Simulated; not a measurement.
**Simulated STM of V monolayer on Al(100), started ferromagnetic**

Aim: Tersoff-Hamann images and vacuum spectra of V monolayer on Al(100), started ferromagnetic.

Program: an electronic-structure code. Level of theory: plane-wave DFT, PBE, built-in PAW, in the first sound run; inputs show where later runs differ. Results are calculated unless marked as measured.

In doubt: warnings of the run leave room for a lower electronic state, so energies may not be the lowest and differences between runs may mislead.

### Step 1. Starting point

The cell holds 10 atoms: 8 Al and 2 V. Cell: a = 4.050 Å, b = 4.050 Å, c = 25.100 Å, α = 90.0°, β = 90.0°, γ = 90.0°. Vacuum lies along c.

### Step 2. Relaxation

The structure is relaxed first, because levels and dipoles at a surface follow the positions of the outer atoms.

Contents of input.yaml:

```yaml
crystal:
  lattice:
    - [4.05, 0.0, 0.0]
    - [0.0, 4.05, 0.0]
    - [0.0, 0.0, 25.1]
  atoms:
    - { symbol: Al, position: [0.0, 0.0, 0.3386454183] }
    - { symbol: Al, position: [0.5, 0.5, 0.3386454183] }
    - { symbol: Al, position: [0.0, 0.5, 0.4193227092] }
    - { symbol: Al, position: [0.5, 0.0, 0.4193227092] }
    - { symbol: Al, position: [0.0, 0.0, 0.5] }
    - { symbol: Al, position: [0.5, 0.5, 0.5] }
    - { symbol: Al, position: [0.0, 0.5, 0.5806772908] }
    - { symbol: Al, position: [0.5, 0.0, 0.5806772908] }
    - { symbol: V, position: [0.0, 0.0, 0.6613545817], spin: 3.0 }
    - { symbol: V, position: [0.5, 0.5, 0.6613545817], spin: 3.0 }
magnetization:
  spin_polarized: true
kpoints:
  mp_grid: { grid: [7, 7, 1] }
hamiltonian:
  xc: pbe
scf:
  occupations: { method: fermi_dirac, width: 0.1 }
  convergence: { dr2_threshold: 1.0e-08 }
efield:
  axis: 3
  dipole_correction: true
  ramp_position: 0.97
  ramp_width: 0.06
relax:
  f_tol: 0.015
  max_steps: 90
  constraints: [{ sites: [0, 1, 2, 3] }]
output:
  write_potential: true
  write_density: true
  volumetric_format: npy
```

Command:

```
> dft run input.yaml --threads 2 --pin off --max-ram 3072MiB --backend cpu --events-out ev --progress --plain --runs-dir out
```

Numbers of over 12 decimals in the logs are rounded to 6 here.

The program printed:

```text
Engine: dft, aarch64-unknown-linux-gnu
Pseudopotentials: kind: paw
Pseudopotential: Al, paw, valence charge 3, recommended cutoff 420 eV (normal), Al.paw
Pseudopotential: V, paw, valence charge 13, recommended cutoff 420 eV (normal), V.paw
Functional definition: PBE
  parameter kappa = 0.804
  parameter beta = 0.066725
  exchange = pbe_x(kappa = kappa, mu = beta*pi^2/3)
  correlation = pbe_c(beta = beta)
Crystal: 10 atoms, lattice volume = 411.703 Å³
Basis set: ecut = 420 eV, 8099 PW (Γ), exchange–correlation on 60×60×360 points (8 copies of the dense FFT grid, shifted against one another)
Bands: 38, of which v1, the nominal top of the filled ones, is band 25 counted from 1 (24 counted from 0)
Symmetry: 16 space group operations
k-points: 10 of 49
Non-local potential: Al, projectors of the file, l = 0: 2, l = 1: 2, l = 2: 1
Non-local potential: V, projectors of the file, l = 0: 3, l = 1: 2, l = 2: 3, l = 3: 1
PAW form: soft (Blöchl's): semilocal exchange-correlation on the pseudo side does not see the compensation charge
PAW one-centre angular grid: Al, 110 points (default); XC on 64 Gauss nodes
PAW one-centre angular grid: V, 590 points (default); XC on 64 Gauss nodes
Initial density: superposition of atomic densities (neutral atoms: chi_scale 0, normalization atom)
Starting moments: Σ|m| = 6 μB on 2 of 10 sites
Initial wavefunctions: pseudopotential atomic-orbital guess
Functional: x = pbe(κ = 0.804, μ = 0.219515), c = pbe(β = 0.066725)
SCF iter   1: F=—  HF=-10121.493391 eV  |F-HF|=—  |Δ(HF+E_count)|=         —  Δρ=1.44e-2 (↑1.44e-2 ↓1.36e-2)  dr2=1.42e1  dr2_m=4.02e-1  M=5.237 μB ∫|m|=5.497 μB  β_m=1.00  ethr=3.10e-3  p=-0.000 e·Å  D=-1.21e-8 V/Å  ΔV_dip=0.00 eV  dr2_dipole=3.25e-1  V_vac-E_F(+/−)=6.67/6.67 eV  ⟨swp⟩=9.7  Hψ=4106  notcnv=0
Mixer restart at iter 1: flushing history
efield: sawtooth ramp at fractional position 0.9700 (set: `efield.ramp_position`, or a place that a band, a saddle search or an elastic batch's reference lends), width 0.0600; the density the first Hamiltonian is built on has a dipole p = -0.000 e·Å; the dipole correction subtracts the counter field D = -1.21e-8 V/Å, which shifts the + side's vacuum level by +0.00 eV against the − side's; the planar-averaged density in the ramp window peaks in size at 1.8e-6 e/Å³
preconditioner: auto → LDOS  [metal: Δε(μ)=0.050 eV  Ē_g=5.475 eV  σ=0.100 eV  W_gap=0.12  n_scr=50 (ndim 8)  ℏωp=10.7 eV  f_vac=0.482  D(μ)=8.52/eV (n_scr^D=50)]
spin=Collinear: LDOS preconditioning applied to the charge; magnetization (m = ρ↑ − ρ↓) channel mixes plain (no charge-response kernel on spin).
SCF iter   2: F=—  HF=-10120.945868 eV  |F-HF|=—  |Δ(HF+E_count)|=   5.48e-1  Δρ=7.75e-3 (↑7.75e-3 ↓6.82e-3)  dr2=6.42e0  dr2_m=2.26e-2  M=5.101 μB ∫|m|=5.466 μB  β_m=0.47  ethr=3.10e-3  p=0.007 e·Å  D=3.21e-3 V/Å  ΔV_dip=-0.08 eV  dr2_dipole=1.34e-1  V_vac-E_F(+/−)=5.77/5.85 eV  ⟨swp⟩=2.5  Hψ=1268  notcnv=0  defer=10
density mixer auto → msr1: a metal under ldos (density of states about μ 1.68 of a free-electron gas's, 50 screened modes)
SCF iter   3: F=—  HF=-10120.527189 eV  |F-HF|=—  |Δ(HF+E_count)|=   4.19e-1  Δρ=6.15e-3 (↑4.18e-3 ↓6.15e-3)  dr2=1.76e-1  dr2_m=7.46e-2  M=4.804 μB ∫|m|=5.294 μB  β_m=0.69  ethr=3.10e-3  p=0.013 e·Å  D=5.62e-3 V/Å  ΔV_dip=-0.14 eV  dr2_dipole=6.66e-4  V_vac-E_F(+/−)=4.32/4.46 eV  ⟨swp⟩=3.2  Hψ=1467  notcnv=0  defer=10
SCF iter   4: F=—  HF=-10121.038750 eV  |F-HF|=—  |Δ(HF+E_count)|=         —  Δρ=1.40e-2 (↑1.40e-2 ↓1.17e-2)  dr2=2.52e-1  dr2_m=6.01e-1  M=3.350 μB ∫|m|=3.791 μB  β_m=1.00  ethr=3.52e-4  p=0.010 e·Å  D=4.22e-3 V/Å  ΔV_dip=-0.11 eV  dr2_dipole=4.68e-2  V_vac-E_F(+/−)=4.39/4.50 eV  ⟨swp⟩=2.8  Hψ=1391  notcnv=0  defer=2  κ⁻¹=2.3e-3(r=2)
SCF iter   5: F=—  HF=-10120.974336 eV  |F-HF|=—  |Δ(HF+E_count)|=   6.44e-2  Δρ=1.35e-2 (↑1.35e-2 ↓3.42e-3)  dr2=2.01e0  dr2_m=1.14e-1  M=3.772 μB ∫|m|=4.157 μB  β_m=0.69  ethr=1.00e-4  p=0.017 e·Å  D=7.59e-3 V/Å  ΔV_dip=-0.19 eV  dr2_dipole=3.91e-1  V_vac-E_F(+/−)=4.13/4.32 eV  ⟨swp⟩=3.3  Hψ=1976  notcnv=0  defer=2
SCF iter   6: F=—  HF=-10120.936986 eV  |F-HF|=—  |Δ(HF+E_count)|=   3.74e-2  Δρ=8.56e-3 (↑8.56e-3 ↓4.40e-3)  dr2=3.20e-1  dr2_m=1.47e-1  M=3.053 μB ∫|m|=3.420 μB  β_m=0.56  ethr=1.00e-4  p=0.021 e·Å  D=9.24e-3 V/Å  ΔV_dip=-0.23 eV  dr2_dipole=1.27e-1  V_vac-E_F(+/−)=4.19/4.42 eV  ⟨swp⟩=3.5  Hψ=2042  notcnv=0
SCF iter   7: F=—  HF=-10120.859702 eV  |F-HF|=—  |Δ(HF+E_count)|=   7.73e-2  Δρ=2.31e-3 (↑2.31e-3 ↓2.13e-3)  dr2=5.80e-2  dr2_m=1.80e-2  M=3.146 μB ∫|m|=3.507 μB  β_m=0.78  ethr=1.00e-4  p=0.015 e·Å  D=6.57e-3 V/Å  ΔV_dip=-0.16 eV  dr2_dipole=2.53e-2  V_vac-E_F(+/−)=4.18/4.34 eV  ⟨swp⟩=2.1  Hψ=1519  notcnv=0
SCF iter   8: F=—  HF=-10120.858174 eV  |F-HF|=—  |Δ(HF+E_count)|=   1.53e-3  Δρ=1.60e-3 (↑1.60e-3 ↓9.57e-4)  dr2=9.69e-3  dr2_m=5.89e-3  M=3.053 μB ∫|m|=3.386 μB  β_m=0.89  ethr=1.00e-4  p=0.013 e·Å  D=5.58e-3 V/Å  ΔV_dip=-0.14 eV  dr2_dipole=3.30e-3  V_vac-E_F(+/−)=4.21/4.35 eV  ⟨swp⟩=1.1  Hψ=761  notcnv=0
SCF iter   9: F=—  HF=-10120.857171 eV  |F-HF|=—  |Δ(HF+E_count)|=   1.00e-3  Δρ=7.22e-4 (↑7.22e-4 ↓4.81e-4)  dr2=5.42e-4  dr2_m=1.33e-3  M=2.986 μB ∫|m|=3.298 μB  β_m=0.92  ethr=1.94e-5  p=0.009 e·Å  D=3.74e-3 V/Å  ΔV_dip=-0.09 eV  dr2_dipole=3.14e-5  V_vac-E_F(+/−)=4.27/4.37 eV  ⟨swp⟩=2.4  Hψ=1154  notcnv=0
SCF iter  10: F=—  HF=-10120.857208 eV  |F-HF|=—  |Δ(HF+E_count)|=   3.69e-5  Δρ=2.75e-4 (↑2.75e-4 ↓2.31e-4)  dr2=1.52e-4  dr2_m=2.35e-4  M=2.939 μB ∫|m|=3.241 μB  β_m=0.96  ethr=1.08e-6  p=0.007 e·Å  D=3.27e-3 V/Å  ΔV_dip=-0.08 eV  dr2_dipole=3.66e-5  V_vac-E_F(+/−)=4.29/4.37 eV  ⟨swp⟩=2.2  Hψ=1362  notcnv=0
SCF iter  11: F=—  HF=-10120.857246 eV  |F-HF|=—  |Δ(HF+E_count)|=   3.82e-5  Δρ=3.48e-5 (↑2.21e-5 ↓3.48e-5)  dr2=1.38e-5  dr2_m=1.32e-6  M=2.891 μB ∫|m|=3.186 μB  β_m=0.94  ethr=3.04e-7  p=0.006 e·Å  D=2.55e-3 V/Å  ΔV_dip=-0.06 eV  dr2_dipole=1.30e-6  V_vac-E_F(+/−)=4.31/4.37 eV  ⟨swp⟩=2.2  Hψ=1365  notcnv=0
SCF iter  12: F=—  HF=-10120.857249 eV  |F-HF|=—  |Δ(HF+E_count)|=   3.81e-6  Δρ=1.21e-5 (↑1.04e-5 ↓1.21e-5)  dr2=1.61e-6  dr2_m=3.16e-7  M=2.895 μB ∫|m|=3.190 μB  β_m=0.95  ethr=2.77e-8  p=0.006 e·Å  D=2.62e-3 V/Å  ΔV_dip=-0.07 eV  dr2_dipole=1.10e-7  V_vac-E_F(+/−)=4.30/4.37 eV  ⟨swp⟩=2.4  Hψ=1349  notcnv=0
[...]
SCF iter   4: F=—  HF=-10121.129443 eV  |F-HF|=—  |Δ(HF+E_count)|=   3.39e-4  Δρ=1.03e-4 (↑1.03e-4 ↓8.51e-5)  dr2=2.61e-5  dr2_m=3.03e-5  M=1.731 μB ∫|m|=1.897 μB  β_m=0.76  ethr=2.77e-6  p=-0.002 e·Å  D=-7.70e-4 V/Å  ΔV_dip=0.02 eV  dr2_dipole=1.17e-5  V_vac-E_F(+/−)=4.40/4.38 eV  ⟨swp⟩=2.0  Hψ=985  notcnv=0
SCF iter   5: F=—  HF=-10121.129450 eV  |F-HF|=—  |Δ(HF+E_count)|=   7.68e-6  Δρ=5.22e-5 (↑2.25e-5 ↓5.22e-5)  dr2=2.36e-5  dr2_m=4.34e-6  M=1.737 μB ∫|m|=1.904 μB  β_m=0.73  ethr=5.22e-8  p=-0.001 e·Å  D=-5.21e-4 V/Å  ΔV_dip=0.01 eV  dr2_dipole=8.18e-6  V_vac-E_F(+/−)=4.39/4.38 eV  ⟨swp⟩=3.0  Hψ=1412  notcnv=0
SCF iter   6: F=—  HF=-10121.129452 eV  |F-HF|=—  |Δ(HF+E_count)|=   1.50e-6  Δρ=3.96e-5 (↑3.96e-5 ↓3.59e-5)  dr2=1.22e-5  dr2_m=5.24e-6  M=1.742 μB ∫|m|=1.909 μB  β_m=0.86  ethr=4.72e-8  p=-0.001 e·Å  D=-4.24e-4 V/Å  ΔV_dip=0.01 eV  dr2_dipole=7.07e-6  V_vac-E_F(+/−)=4.39/4.38 eV  ⟨swp⟩=2.1  Hψ=1005  notcnv=0
SCF iter   7: F=—  HF=-10121.129453 eV  |F-HF|=—  |Δ(HF+E_count)|=   1.37e-6  Δρ=8.25e-6 (↑8.25e-6 ↓6.32e-6)  dr2=7.11e-6  dr2_m=9.33e-8  M=1.749 μB ∫|m|=1.918 μB  β_m=0.84  ethr=2.44e-8  p=-0.000 e·Å  D=-2.13e-4 V/Å  ΔV_dip=0.01 eV  dr2_dipole=3.88e-6  V_vac-E_F(+/−)=4.39/4.38 eV  ⟨swp⟩=2.5  Hψ=1256  notcnv=0
SCF iter   8: F=—  HF=-10121.129454 eV  |F-HF|=—  |Δ(HF+E_count)|=   3.39e-7  Δρ=6.18e-6 (↑6.18e-6 ↓5.03e-6)  dr2=9.53e-7  dr2_m=1.01e-7  M=1.749 μB ∫|m|=1.918 μB  β_m=0.92  ethr=1.42e-8  p=-0.001 e·Å  D=-2.41e-4 V/Å  ΔV_dip=0.01 eV  dr2_dipole=5.65e-7  V_vac-E_F(+/−)=4.39/4.38 eV  ⟨swp⟩=1.1  Hψ=762  notcnv=0
SCF iter   9: F=—  HF=-10121.129454 eV  |F-HF|=—  |Δ(HF+E_count)|=   2.19e-7  Δρ=2.21e-6 (↑2.21e-6 ↓1.51e-6)  dr2=7.89e-8  dr2_m=2.51e-9  M=1.752 μB ∫|m|=1.921 μB  β_m=0.81  ethr=1.91e-9  p=-0.001 e·Å  D=-2.41e-4 V/Å  ΔV_dip=0.01 eV  dr2_dipole=3.04e-8  V_vac-E_F(+/−)=4.39/4.38 eV  ⟨swp⟩=2.4  Hψ=1170  notcnv=0
SCF iter  10: F=—  HF=-10121.129454 eV  |F-HF|=—  |Δ(HF+E_count)|=   5.07e-9  Δρ=7.51e-7 (↑7.51e-7 ↓6.18e-7)  dr2=5.04e-9  dr2_m=1.37e-9  M=1.752 μB ∫|m|=1.921 μB  β_m=0.89  ethr=1.58e-10  p=-0.001 e·Å  D=-2.46e-4 V/Å  ΔV_dip=0.01 eV  dr2_dipole=2.02e-9  V_vac-E_F(+/−)=4.39/4.38 eV  ⟨swp⟩=2.8  Hψ=1495  notcnv=0
SCF iter  11: F=-10121.129454 eV  HF=-10121.129454 eV  |F-HF|=7.55e-9  |Δ(HF+E_count)|=   5.01e-9  Δρ=4.48e-7 (↑4.48e-7 ↓2.42e-7)  dr2=7.81e-9  dr2_m=1.52e-10  M=1.752 μB ∫|m|=1.921 μB  ethr=1.01e-11  p=-0.001 e·Å  D=-2.53e-4 V/Å  ΔV_dip=0.01 eV  dr2_dipole=1.33e-9  V_vac-E_F(+/−)=4.39/4.38 eV  ⟨swp⟩=6.2  Hψ=4449  notcnv=0
SCF 4 converged in 11 iterations: F = -10121.129454 eV  dr2 = 7.81e-9
relax step   4: F+E_penalty+E_count = -10121.12945376 eV  Δ(F+E_penalty+E_count) = -2.556e-3 eV  max|allowed force component| = 6.322e-3 eV/Å  Δτ_max = 0.0197 Å  (11 SCF iters, accepted)
NSCF: frozen V_eff on 10 k-points
the band table was solved once a step of the walk had ended and its energy, with any forces and stress, was formed, with the checks that follow a solve (3624 applications of the Hamiltonian). They found nothing against the state; the energy, forces and stress were not computed again (output.eigenvalues in the input reference)
WARN: The output density's exchange-correlation potential varies sharply where the density is thin. Do not read a vacuum level from v_tot or v_xc, or from such a field of the output density. On a cell that repeats whose density bears no net charge and no dipole along the vacuum's axis use v_es (v_loc + v_h of the components); under efield.dipole_correction with no amplitude use v_es + v_field, which holds any externa [...]
WARN: an SCF from antiferromagnetic starting moments (0.00, 0.00, 0.00, 0.00, 0.00, 0.00, 0.00, 0.00, -3.00, 3.00 Bohr magnetons, atom by atom) was not made, by what the run has read of turns of its moments that order reads lower: the deck asks for what bars it, or types moments that do (magnetization.spin_polarized, in the input reference, names some of the keys), or the run goes by scf.lower_state_search: light, the default, which as a rule tries one only behind a close that has lost an order of both signs, or on which an open d or half-filled 4f shell of a PAW file has lost a moment that was set nearer to Hund's than to what is left; [rest of the remark cut]
SCF converged after 11 iterations
Magnetization: 1.7517 μB (25.8758 up, 24.1242 down)
Absolute magnetization: 1.9230 μB (∫|ρ↑−ρ↓|, with the PAW one-centre terms)
Spin contamination: 0.1446 ħ² per cell (⟨S²⟩ above its minimum at these occupations)
Per-site moments (μB) at R_I (Å): [(0.0055225, 1.181310), (0.0055225, 1.181310), (0.00219617, 1.181310), (0.00219617, 1.181310), (-0.0012473, 1.181310), (-0.0012473, 1.181310), (-0.014381, 1.109761), (-0.014381, 1.109761), (0.689297, 1.109761), (0.689297, 1.109761)]
Free energy (F): -10121.129454 eV
Harris-Foulkes:  -10121.129454 eV  (|F-HF|=7.55e-9)
Internal energy: -10120.869169 eV  (E = F + TS)
E sigma→0 (E₀):  -10120.999311 eV
Entropy (-TS):   -0.260285 eV (-26.028 meV/atom)
Fermi energy:    1.047818 eV
Dipole field:    D = -0.000219 V/Å  (p = -0.000499 e·Å, saw-weighted, corrected)
Work function:   Φ+ = 4.3860 eV   Φ− = 4.3805 eV
Levels:          The Fermi level and band energies are counted from a zero that moves with the ramp; work functions are not
--- Per-component energies (eV) ---
  E_band       = -774.015325
  E_kinetic    = 838.112070
  E_local      = -25106.033015  (includes V_loc(G=0)·N_el)
  E_nonlocal   = -3.510927
  E_hartree    = 12236.861954
  E_xc         = -569.255877
  E_vxc        = -549.494110  (∫ρ·V_xc dr)
  E_paw        = -5965.453710  (= ΣΔE_a)
  E_vpaw       = -426.846899  (= ΣTr[D̂ρ^β])
  E_aug_tail   = 0.000512  (compensation charges beyond the density's cutoff)
  E_efield     = 0.000000  (sawtooth field / dipole correction)
  E_vefield    = 0.017665  (∫n·V_field dr)
  E_ewald      = 8448.409824
  E_smearing   = -0.260285  (= −TS)
  E_closure    = 0.000000  (closes the sum)
  Σ components = -10121.129454   (vs F -10121.129454, Δ=0.00e0)
--- Forces (eV/Å), atoms counted from 1 ---
  atom   1  Al    -0.00000000    -0.00000000    -0.14350950
  atom   2  Al    -0.00000000     0.00000000    -0.14350950
  atom   3  Al     0.00000000     0.00000000     0.14039492
  atom   4  Al     0.00000000     0.00000000     0.14039492
  atom   5  Al    -0.00000000     0.00000000     0.00450241
  atom   6  Al    -0.00000000     0.00000000     0.00450241
  atom   7  Al     0.00000000    -0.00000000    -0.00632195
  atom   8  Al     0.00000000    -0.00000000    -0.00632195
  atom   9  V     -0.00000000     0.00000000     0.00492257
  atom  10  V     -0.00000000    -0.00000000     0.00492257
  max |Σ_I F_I| component: 2.31e-5 eV/Å
--- Band table (eV; the first three rows and the last of 20) ---
  k-point 0 ↑: bands = [... 21 lower, 0.2291, 0.5486, 0.5583, 0.5883, 0.5883, 1.5606, 1.7815, 1.7815, ... 9 higher]
  k-point 1 ↑: bands = [... 21 lower, 0.2076, 0.5254, 0.6139, 0.7312, 1.4112, 1.6637, 1.8770, 1.8915, ... 9 higher]
  k-point 2 ↑: bands = [... 21 lower, 0.1539, 0.4727, 0.5406, 1.0933, 1.1581, 1.3448, 1.8322, 1.9077, ... 9 higher]
  k-point 9 ↓: bands = [... 21 lower, -0.1200, -0.0031, 0.4629, 0.9326, 0.9976, 1.1162, 1.1934, 2.0295, ... 9 higher]
--- Relaxed structure (4 steps of the walk, 4 accepted, 0 SCFs on fresh bases) ---
  F+E_penalty+E_count = -10121.12945376 eV   max|allowed force component| = 6.322e-3 eV/Å
  atoms:
    - { symbol: Al, position: [0.0, 0.0, 0.3386454183] }
    - { symbol: Al, position: [0.5, 0.5, 0.3386454183] }
    - { symbol: Al, position: [0.0, 0.5, 0.419323] }
    - { symbol: Al, position: [0.5, 0.0, 0.419323] }
    - { symbol: Al, position: [0, 0, 0.502793] }
    - { symbol: Al, position: [0.5, 0.5, 0.502793] }
    - { symbol: Al, position: [0, 0.5, 0.587901] }
    - { symbol: Al, position: [0.5, 0, 0.587901] }
    - { symbol: V, position: [0, 0, 0.658468] }
    - { symbol: V, position: [0.5, 0.5, 0.658468] }
```

Elapsed: 2.9 min, on 2 threads of Arm Neoverse N1, shared host; peak memory 0.72 GiB.

The steps of the relaxation:

| step | energy less that of the first step (eV) | largest force component (eV/Å) |
| --- | --- | --- |
| 1 | 0.0000 | 1.0474 |
| 2 | -0.1892 | 0.6420 |
| 3 | -0.2696 | 0.1083 |
| 4 | -0.2722 | 0.0063 |

Forces are held to the 16 operations that the run works with; a distortion that breaks them can't arise in this run.

The atoms that moved most (Å):

| atom | dx | dy | dz | length |
| --- | --- | --- | --- | --- |
| Al7 | 0.000 | 0.000 | 0.181 | 0.181 |
| Al8 | 0.000 | 0.000 | 0.181 | 0.181 |
| V10 | 0.000 | 0.000 | -0.072 | 0.072 |
| V9 | 0.000 | 0.000 | -0.072 | 0.072 |
| Al5 | 0.000 | 0.000 | 0.070 | 0.070 |
| Al6 | 0.000 | 0.000 | 0.070 | 0.070 |

Numbers from this step:

| Item | Value |
| --- | --- |
| energy at zero smearing | -10120.9993 eV |
| total moment | 1.752 μB |
| work function, upper face | 4.386 eV |
| dipole along the normal | -4.99e-4 e·Å |

Site moment by atom:

```csv
atom,site moment (μB)
Al1,0.006
Al2,0.006
Al3,0.002
Al4,0.002
Al5,-0.001
Al6,-0.001
Al7,-0.014
Al8,-0.014
V9,0.689
V10,0.689
```

The relaxation took 4 steps and lowered the energy by 0.27 eV; the largest force on the free atoms ends at 0.0063 eV/Å.

The work function of the upper face is 4.39 eV.

(Part 1 of 4 ends here.)

[Logs are printed without paths, hosts, clocks, repeated set-up lines and the standing remarks that a program may print on its own settings, such as how far it seeks lower states.]

[Hosts, paths, dates, database ids (printed as entryN), source tags and the programs' standing remarks are cut or masked in the printed files.]
